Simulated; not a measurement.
## SrSe4S (built on the sites of a database entry of SrSO4): following an unstable mode

Which phase does SrSe4S (built on the sites of a database entry of SrSO4) fall into along its unstable mode, and how much energy does it gain?

Main program and level: unnamed code; DFT PBE, scalar-relativistic, plane waves, norm-conserving pseudopotentials.

Report form: the programs' logs are mostly left out.

The structure was built from a prototype and need not be the compound's stable phase.

## 1. The structure

Symmetry: F-43m, No. 216, cubic system. Conventional cell: a = 9.519 Å, b = 9.519 Å, c = 9.519 Å, α = 90.00°, β = 90.00°, γ = 90.00°. Nearest to Sr lie 12 Se at 3.92 Å. Nearest to S lie 4 Se at 2.26 Å. Se has 1 S at 2.26 Å and 3 Sr at 3.92 Å nearest. Farther neighbours and most contacts between anions are not listed.

Structure file:

```cif
data_structure
_symmetry_space_group_name_H-M 'F-43m'
_symmetry_Int_Tables_number 216
_cell_length_a 9.5192
_cell_length_b 9.5192
_cell_length_c 9.5192
_cell_angle_alpha 90.000
_cell_angle_beta 90.000
_cell_angle_gamma 90.000
_cell_volume 862.58
loop_
_atom_site_label
_atom_site_type_symbol
_atom_site_symmetry_multiplicity
_atom_site_Wyckoff_symbol
_atom_site_fract_x
_atom_site_fract_y
_atom_site_fract_z
_atom_site_occupancy
Sr1 Sr 4 b 0.50000 0.00000 0.00000 1
S1 S 4 a 0.00000 0.00000 0.00000 1
Se1 Se 16 e 0.36280 0.13720 0.36280 1
```

## 2. Modes at Γ

The cell comes from relaxations at this level that are not shown. The zone centre is the only wavevector solved here; it holds the modes that light can see, as far as symmetry allows. No field response is asked, since the mesh shows no gap.

File input.yaml:

```yaml
crystal:
  lattice:
    - [0.0, 4.7595965469, 4.7595965469]
    - [4.7595965469, 0.0, 4.7595965469]
    - [4.7595965469, 4.7595965469, 0.0]
  atoms:
    - { symbol: Sr, position: [0.5, 0.5, 0.5] }
    - { symbol: S, position: [0.0, 0.0, 0.0] }
    - { symbol: Se, position: [0.8628027836, 0.8628027836, 0.8628027836] }
    - { symbol: Se, position: [0.4115916491, 0.8628027836, 0.8628027836] }
    - { symbol: Se, position: [0.8628027836, 0.4115916491, 0.8628027836] }
    - { symbol: Se, position: [0.8628027836, 0.8628027836, 0.4115916491] }
kpoints:
  mp_grid: { grid: [8, 8, 8] }
hamiltonian:
  xc: pbe
  pseudopotentials: { kind: nc }
scf:
  occupations: { method: methfessel_paxton, width: 0.2 }
output:
  eigenvalues: true
phonons:
  method: dfpt
```

On the command line:

```sh
> dft run input.yaml --threads 8 --pin off --max-ram 14336MiB --backend cpu --events-out ev --progress --plain --runs-dir out
```

It took 4.1 min on 8 threads of AMD EPYC 9R45 (Zen 5), shared host; peak memory 14 GiB; 32 min of CPU time.

Numbers from this step:

```
volume per atom                                         : 35.94 Å³
gap on the k-mesh                                       : 0 eV
sum-rule residual before enforcement                    : 5.00e-4 eV/Å²
point group                                             : -43m
highest optical mode at the zone centre (no LO-TO term) : 299.9 cm⁻¹
lowest optical zone-centre mode                         : -128.7 cm⁻¹
```

Patterns of degenerate modes are one choice out of their space. Modes at Γ, with each element's share of the kinetic energy (negative means imaginary):

```csv
mode,frequency (cm⁻¹),symmetry,Sr %,S %,Se %
1,-128.7,T1,0,0,100
2,-128.7,T1,0,0,100
3,-128.7,T1,0,0,100
4,-71.9,T2,63,0,37
5,-71.9,T2,63,0,37
6,-71.9,T2,63,0,37
7,0.0,acoustic,20,7,73
8,0.0,acoustic,20,7,73
9,0.0,acoustic,20,7,73
10,40.8,T2,17,5,78
11,40.8,T2,17,5,78
12,40.8,T2,17,5,78
13,46.5,E,0,0,100
14,46.5,E,0,0,100
15,176.7,A1,0,0,100
16,299.9,T2,0,88,12
17,299.9,T2,0,88,12
18,299.9,T2,0,88,12
```

Displacements in mode 2 (-128.7 cm⁻¹), the largest set to 1:
```
Sr1  0.00  0.00  0.00
S2   0.00  0.00  0.00
Se3  0.44 -0.50  0.06
Se4 -0.44  0.56 -1.00
Se5 -0.50  0.50  1.00
Se6  0.50 -0.56 -0.06
```

Displacements in mode 5 (-71.9 cm⁻¹), the largest set to 1:
```
Sr1  1.00 -0.11 -0.63
S2  -0.09  0.01  0.05
Se3 -0.43  0.11  0.36
Se4 -0.11 -0.32 -0.07
Se5 -0.38 -0.05  0.41
Se6 -0.16  0.38 -0.02
```

Before it was imposed, the acoustic sum rule was missed by 5.0e-4 eV/Å². Small misses are needed for a sound result but don't prove that mesh and cutoff are converged. The lowest optical mode is imaginary, 128.7i cm⁻¹, so the energy falls along it.

## 3. The mode frozen in, largest atomic shift 0 Å

The mode followed lies at Γ with frequency 128.7i cm⁻¹ and is 3-fold degenerate, the softest among the wavevectors solved. At small amplitude the distorted cell has space group no. 82 by a symmetry search on the positions. The undistorted cell that holds it gives the zero of energy on the same k mesh.

input.yaml: that of step 2 with these lines changed.

```diff
@@ -20,4 +20,4 @@
 output:
+  forces: true
+  stress: true
   eigenvalues: true
-phonons:
-  method: dfpt
```

Run time: 4.4 s. Hardware: 8 threads; peak memory 2.3 GiB.

Numbers from this step:

| Quantity | Value |
| --- | --- |
| pressure | 0.001276 GPa |
| energy from the undistorted cell | 0 meV/atom |

The run ends at a pressure of 0.00 GPa, with forces up to 4.9e-4 eV/Å.

## 4. The mode frozen in, largest atomic shift 0.6 Å

The atoms are moved along the unstable eigenvector, the largest shift by 0.6 Å, with the cell fixed.

input.yaml, the sections that differ from step 3:

```yaml
crystal:
  lattice:
    - [0.0, 4.7595965469, 4.7595965469]
    - [4.7595965469, 0.0, 4.7595965469]
    - [4.7595965469, 4.7595965469, 0.0]
  atoms:
    - { symbol: Sr, position: [0.5, 0.5, 0.5] }
    - { symbol: S, position: [0.0, 0.0, 0.0] }
    - { symbol: Se, position: [0.8628027836, 0.9519414458, 0.7736641215] }
    - { symbol: Se, position: [0.4115916491, 0.7736641215, 0.9519414458] }
    - { symbol: Se, position: [0.9519414458, 0.4115916491, 0.8628027836] }
    - { symbol: Se, position: [0.7736641215, 0.8628027836, 0.4115916491] }
# kpoints, hamiltonian, scf, output: as in step 3
```

The job ended after 12 s (8 threads; peak memory 3.2 GiB; 90 s of CPU time).

Numbers from this step:

```yaml
pressure: -3.093 GPa
gap_on_the_k_mesh: 0.3315 eV
energy_from_the_undistorted_cell: -194.7 meV/atom
```

The energy, extrapolated to zero smearing, is -194.74 meV/atom against the undistorted cell.

The run ends at a pressure of -3.09 GPa, with forces up to 0.57 eV/Å.

## 5. Energy along the mode, all amplitudes (two of the runs are shown above)

An imaginary frequency means negative curvature, so the energy should fall and then rise again as anharmonic terms take over.

Numbers from this step:

```yaml
depth_at_the_lowest_point_sampled: 194.7 meV/atom
largest_atomic_shift_at_that_point: 0.6 Å
```

The energy from the parent by largest atomic shift:

```csv
largest atomic shift (Å),energy from the parent (meV/atom)
0.000,0
0.040,-2.68
0.080,-10.3
0.140,-29.0
0.220,-62.0
0.320,-108
0.450,-160
0.600,-195
```

Displacement at unit largest shift by atom:

```csv
atom,x (Å),y (Å),z (Å),size
Sr1,0.000,0.000,0.000,0.000
S2,0.000,0.000,0.000,0.000
Se3,0.000,-0.707,0.707,1.000
Se4,0.000,0.707,-0.707,1.000
Se5,0.000,0.707,0.707,1.000
Se6,0.000,-0.707,-0.707,1.000
```

The lowest of the steps tried is the last one, at 0.6 Å, 195 meV/atom below the parent; the bottom of the well need not coincide with a step.

## 6. Relaxing from the distorted cell

Starting from the lowest point found, all atoms and the cell are let go, so that strain and other modes of the same symmetry can join in.

input.yaml: that of step 4 with these lines changed.

```diff
@@ -23 +23,6 @@
   eigenvalues: true
+relax:
+  adjacent_minimum: "off"
+  f_tol: 0.002
+  max_steps: 120
+  cell: { stress_tol: 0.03 }
```

It took 1.9 min on 8 threads; peak memory 3.4 GiB.

The steps of the relaxation:

```csv
step,energy less that of the first step (eV),largest force component (eV/Å),pressure (GPa),volume (Å³)
1,0.0000,0.4412,-3.09,215.65
2,-0.7548,0.3954,-1.96,198.13
3,-1.2104,0.2884,-0.66,184.85
4,-1.3882,0.1529,0.85,173.70
5,-1.4256,0.1878,0.83,173.59
6,-1.4585,0.1418,0.48,174.46
7,-1.4778,0.0586,0.39,176.76
8,-1.4784,0.0414,-0.39,179.00
9,-1.4808,0.0012,-0.01,177.61
10*,-1.4799,0.0013,-0.01,177.61
```

Relaxation steps marked * repeat the geometry before them on a plane-wave basis chosen anew for their cell, so energy and pressure can jump there.

Forces are held to the 4 operations that the run works with; a distortion that breaks them can't arise in this run.

```csv
cell as run,before,after,change
a (Å),6.731,6.791,+0.9 %
b (Å),6.731,6.156,-8.5 %
c (Å),6.731,6.156,-8.5 %
α (°),60.00,66.95,+11.6 %
β (°),60.00,56.52,-5.8 %
γ (°),60.00,56.52,-5.8 %
volume (Å³/atom),35.94,29.60,-17.6 %
```

The atoms that moved most (Å, as changes of fractional coordinates times the final cell):

```csv
atom,dx,dy,dz,length
Se3,-0.274,-0.130,0.196,0.361
Se5,0.274,0.196,0.130,0.361
Se4,-0.274,0.130,-0.196,0.361
Se6,0.274,-0.196,-0.130,0.361
```

The relaxed structure:

```xyz
6
Lattice="0.0000 4.8018 4.8018 3.8516 0.0000 4.8018 3.8516 4.8018 0.0000" Properties=species:S:1:pos:R:3 pbc="T T T"
Sr    3.8516    4.8018    4.8018
S     0.0000    0.0000    0.0000
Se    6.3723    7.7281    8.9100
Se    6.3723    6.6772    5.4954
Se    5.1825    8.9100    6.6772
Se    5.1825    5.4954    7.7281
```

This step gave:

| Item | Value |
| --- | --- |
| pressure | -0.005864 GPa |
| volume per atom | 29.60 Å³ |
| gap on the k-mesh | 1.165 eV |

The distorted start has space group I-4; the relaxation ends in I-4.

## 7. The new phase in its own primitive cell

The relaxed structure is symmetrised, reduced to its primitive cell and relaxed tightly, as its phonons need.

File input.yaml:

```yaml
crystal:
  lattice:
    - [-3.3953741381, 3.3953741381, 3.8515831918]
    - [3.3953741381, -3.3953741381, 3.8515831918]
    - [3.3953741381, 3.3953741381, -3.8515831918]
  atoms:
    - { symbol: Sr, position: [0.5, 0.5, 0.0] }
    - { symbol: S, position: [0.0, 0.0, 0.0] }
    - { symbol: Se, position: [0.7041663237, 0.0947344191, 0.1444419331] }
    - { symbol: Se, position: [0.950292486, 0.5597243905, 0.8555580669] }
    - { symbol: Se, position: [0.9052655809, 0.049707514, 0.6094319046] }
    - { symbol: Se, position: [0.4402756095, 0.2958336763, 0.3905680954] }
kpoints:
  mp_grid: { grid: [6, 6, 6] }
hamiltonian:
  xc: pbe
  pseudopotentials: { kind: nc }
scf:
  occupations: { method: fixed }
output:
  forces: true
  stress: true
  eigenvalues: true
relax:
  adjacent_minimum: "off"
  f_tol: 0.001
  max_steps: 60
  cell: { stress_tol: 0.01 }
```

Wall time 19 s (8 threads); peak memory 2.2 GiB; 2.5 min of CPU time.

Little changed from the start: no atom moved by 0.005 Å and no cell edge by 0.1 %.

This step gave:

```yaml
pressure: 0.001378 GPa
gap_on_the_k_mesh: 1.222 eV
direct_gap_on_mesh: 1.526 eV
```

The largest force component left is 0.64 meV/Å and the pressure is 0.001 GPa, within the tolerances set. The cell now holds 29.60 Å³/atom.

## 8. Modes of the new phase, k-mesh 6×6×6, occupations fixed

A relaxed structure may still be a saddle point, so its zone-centre modes are computed. The response to a homogeneous field gives the Born charges and the dielectric tensor.

File input.yaml:

```yaml
crystal:
  lattice:
    - [-3.395397102, 3.395397102, 3.8506978117]
    - [3.395397102, -3.395397102, 3.8506978117]
    - [3.395397102, 3.395397102, -3.8506978117]
  atoms:
    - { symbol: Sr, position: [0.5, 0.5, 0.0] }
    - { symbol: S, position: [0.0, 0.0, 0.0] }
    - { symbol: Se, position: [0.7041932131, 0.0948248647, 0.1445085134] }
    - { symbol: Se, position: [0.9503163514, 0.5596846997, 0.8554914866] }
    - { symbol: Se, position: [0.9051751353, 0.0496836486, 0.6093683484] }
    - { symbol: Se, position: [0.4403153003, 0.2958067869, 0.3906316516] }
kpoints:
  mp_grid: { grid: [6, 6, 6] }
hamiltonian:
  xc: pbe
  pseudopotentials: { kind: nc }
scf:
  occupations: { method: fixed }
output:
  eigenvalues: true
phonons:
  method: dfpt
  dielectric: true
  rigid_motions: translations
```

Elapsed: 6.7 min, on 8 threads; peak memory 12 GiB.

Numbers from this step:

- sum-rule residual before enforcement: 3.95e-4 eV/Å²
- miss of the charge sum rule: 3.27e-5 e
- point group: -4
- highest optical mode at the zone centre (no LO-TO term): 282.2 cm⁻¹
- lowest optical zone-centre mode: 45.48 cm⁻¹
- mean high-frequency dielectric constant: 10.16
- largest Born charge (third of the trace): 2.688 e
- mean static dielectric constant: 65.15
- top of the zone-centre spectrum with the field: 282.3 cm⁻¹

Patterns of degenerate modes are one choice out of their space. The modes at Γ (shares of kinetic energy by element, %):

```csv
mode,frequency (cm⁻¹),symmetry,Sr %,S %,Se %
1,0.0,acoustic,20,7,73
2,0.0,acoustic,20,7,73
3,0.0,acoustic,20,7,73
4,45.5,B,16,1,83
5,50.8,E,18,4,78
6,50.8,E,18,4,78
7,74.1,E,38,1,61
8,74.1,E,38,1,61
9,119.6,B,35,3,62
10,120.1,E,24,1,75
11,120.1,E,24,1,75
12,121.0,A,0,0,100
13,124.0,A,0,0,100
14,135.4,B,29,0,71
15,159.5,A,0,0,100
16,276.6,E,0,86,14
17,276.6,E,0,86,14
18,282.2,B,0,89,11
```

Displacements in mode 4 (45.5 cm⁻¹), the largest set to 1:
```
Sr1  0.00  0.00  1.00
S2   0.00  0.00 -0.37
Se3  0.81 -0.85 -0.24
Se4 -0.81  0.85 -0.24
Se5  0.85  0.81 -0.24
Se6 -0.85 -0.81 -0.24
```

Displacements in mode 5 (50.8 cm⁻¹), the largest set to 1:
```
Sr1  1.00 -0.04  0.00
S2  -0.59 -0.50  0.00
Se3  0.43 -0.79  0.07
Se4  0.43 -0.79 -0.07
Se5 -0.87  0.91  0.01
Se6 -0.87  0.91 -0.01
```

High-frequency dielectric tensor, which the program warns is not settled by the k meshes in reach. Tensor:

```csv
,x,y,z
x,10.71,0,0
y,0,10.71,0
z,0,0,9.047
```

Static dielectric tensor, which the program warns is not settled by the k meshes in reach. Tensor:

```csv
,x,y,z
x,75.18,0,0
y,0,75.18,0
z,0,0,45.09
```

Optical modes at the zone centre, without and with the macroscopic field of the longitudinal modes; each column is sorted by frequency, so a row need not hold one and the same mode. Modes with and without the field, by row:

```csv
rank among optical modes,no field (cm⁻¹),"q along (1, 0, 0) (cm⁻¹)","q along (0, 0, 1) (cm⁻¹)"
1,45.5,45.5,50.8
2,50.8,50.8,50.8
3,50.8,70.1,72.5
4,74.1,74.1,74.1
5,74.1,108,74.1
6,119.6,119.6,120.1
7,120.1,120.1,120.1
8,120.1,121,121
9,121,124,124
10,124,135.4,125.8
11,135.4,156,159.5
12,159.5,159.5,180.3
13,276.6,276.6,276.6
14,276.6,280.4,276.6
15,282.2,282.2,282.3
```

Born charge (rows field, columns displacement) (e), principal values of the symmetric part by kind of site:

```csv
atom,atoms with these values,low,middle,high,mean
Sr1,1,2.57,2.57,2.93,2.69
S2,1,-1.94,-1.94,-0.33,-1.40
Se3,4,-3.65,-1.43,4.12,-0.32
```

In full for Sr1:

```
 2.57  0.28  0.00
-0.28  2.57  0.00
 0.00  0.00  2.93
```

Transverse modes. Lines of the infrared spectrum (strongest = 100):

```csv
position (cm⁻¹),lines merged,relative intensity
46,1,21
51,1,100
74,1,19
120,2,34
121,1,0.0
124,1,0.0
135,1,22
160,1,0.0
277,1,11
282,1,0.2
```

Before it was imposed, the acoustic sum rule was missed by 3.9e-4 eV/Å² and the charge sum rule by 3.3e-5 e. Small misses are needed for a sound result but don't prove that mesh and cutoff are converged. The lowest optical mode is real, 45.5 cm⁻¹.

## 9. Summary of results

```
unstable mode of the parent                                                      : q = (0, 0, 0), 129i cm⁻¹
depth at the lowest point sampled                                                : 195 meV/atom
largest atomic shift at that point                                               : 0.6 Å
space group reached (within 0.01 Å)                                              : I-4
energy gained over the parent (first relaxation, on the mesh of the frozen mode) : 441 meV/atom
volume per atom, phase reached                                                   : 29.6 Å³
gap on the k-mesh, phase reached                                                 : 1.22 eV
lowest optical zone-centre mode, phase reached                                   : 45.5 cm⁻¹
highest optical mode at the zone centre (no LO-TO term), phase reached           : 282 cm⁻¹
```

Along this mode the structure falls into I-4, 441 meV/atom below the parent. At the parent's cell the well is 194.7 meV/atom deep on the steps tried, with its lowest point at a shift of 0.6 Å. That is the last step tried, so the steps alone don't bracket the bottom of the well. Relaxing atoms and cell changes the gain by +246.24 meV/atom against the lowest step (energies at zero smearing). The new phase has no imaginary mode at the zone centre of its cell; other wavevectors were not checked. Of the 3 patterns followed to their end from this parent, this one reaches the lowest energy. Each path keeps the symmetry of its pattern, so a lower phase may lie along a pattern not tried. With no gap, or one that is small against the smearing, the frequencies hang on the k mesh and the smearing, most of all near Kohn anomalies. In at least one run the field response is not settled by the k meshes in reach, so its dielectric tensor, Born charges and longitudinal modes are rough. A semilocal functional can close a gap that the real compound would have, so the metallic treatment may be an artefact of the level. The starting cell was built on a prototype and not taken from a measurement, so the phase need not exist.

[Logs are printed without paths, hosts, clocks, repeated set-up lines and the standing remarks that a program may print on its own settings, such as how far it seeks lower states.]

[Hosts, paths, dates, database ids (printed as entryN), source tags and the programs' standing remarks are cut or masked in the printed files.]
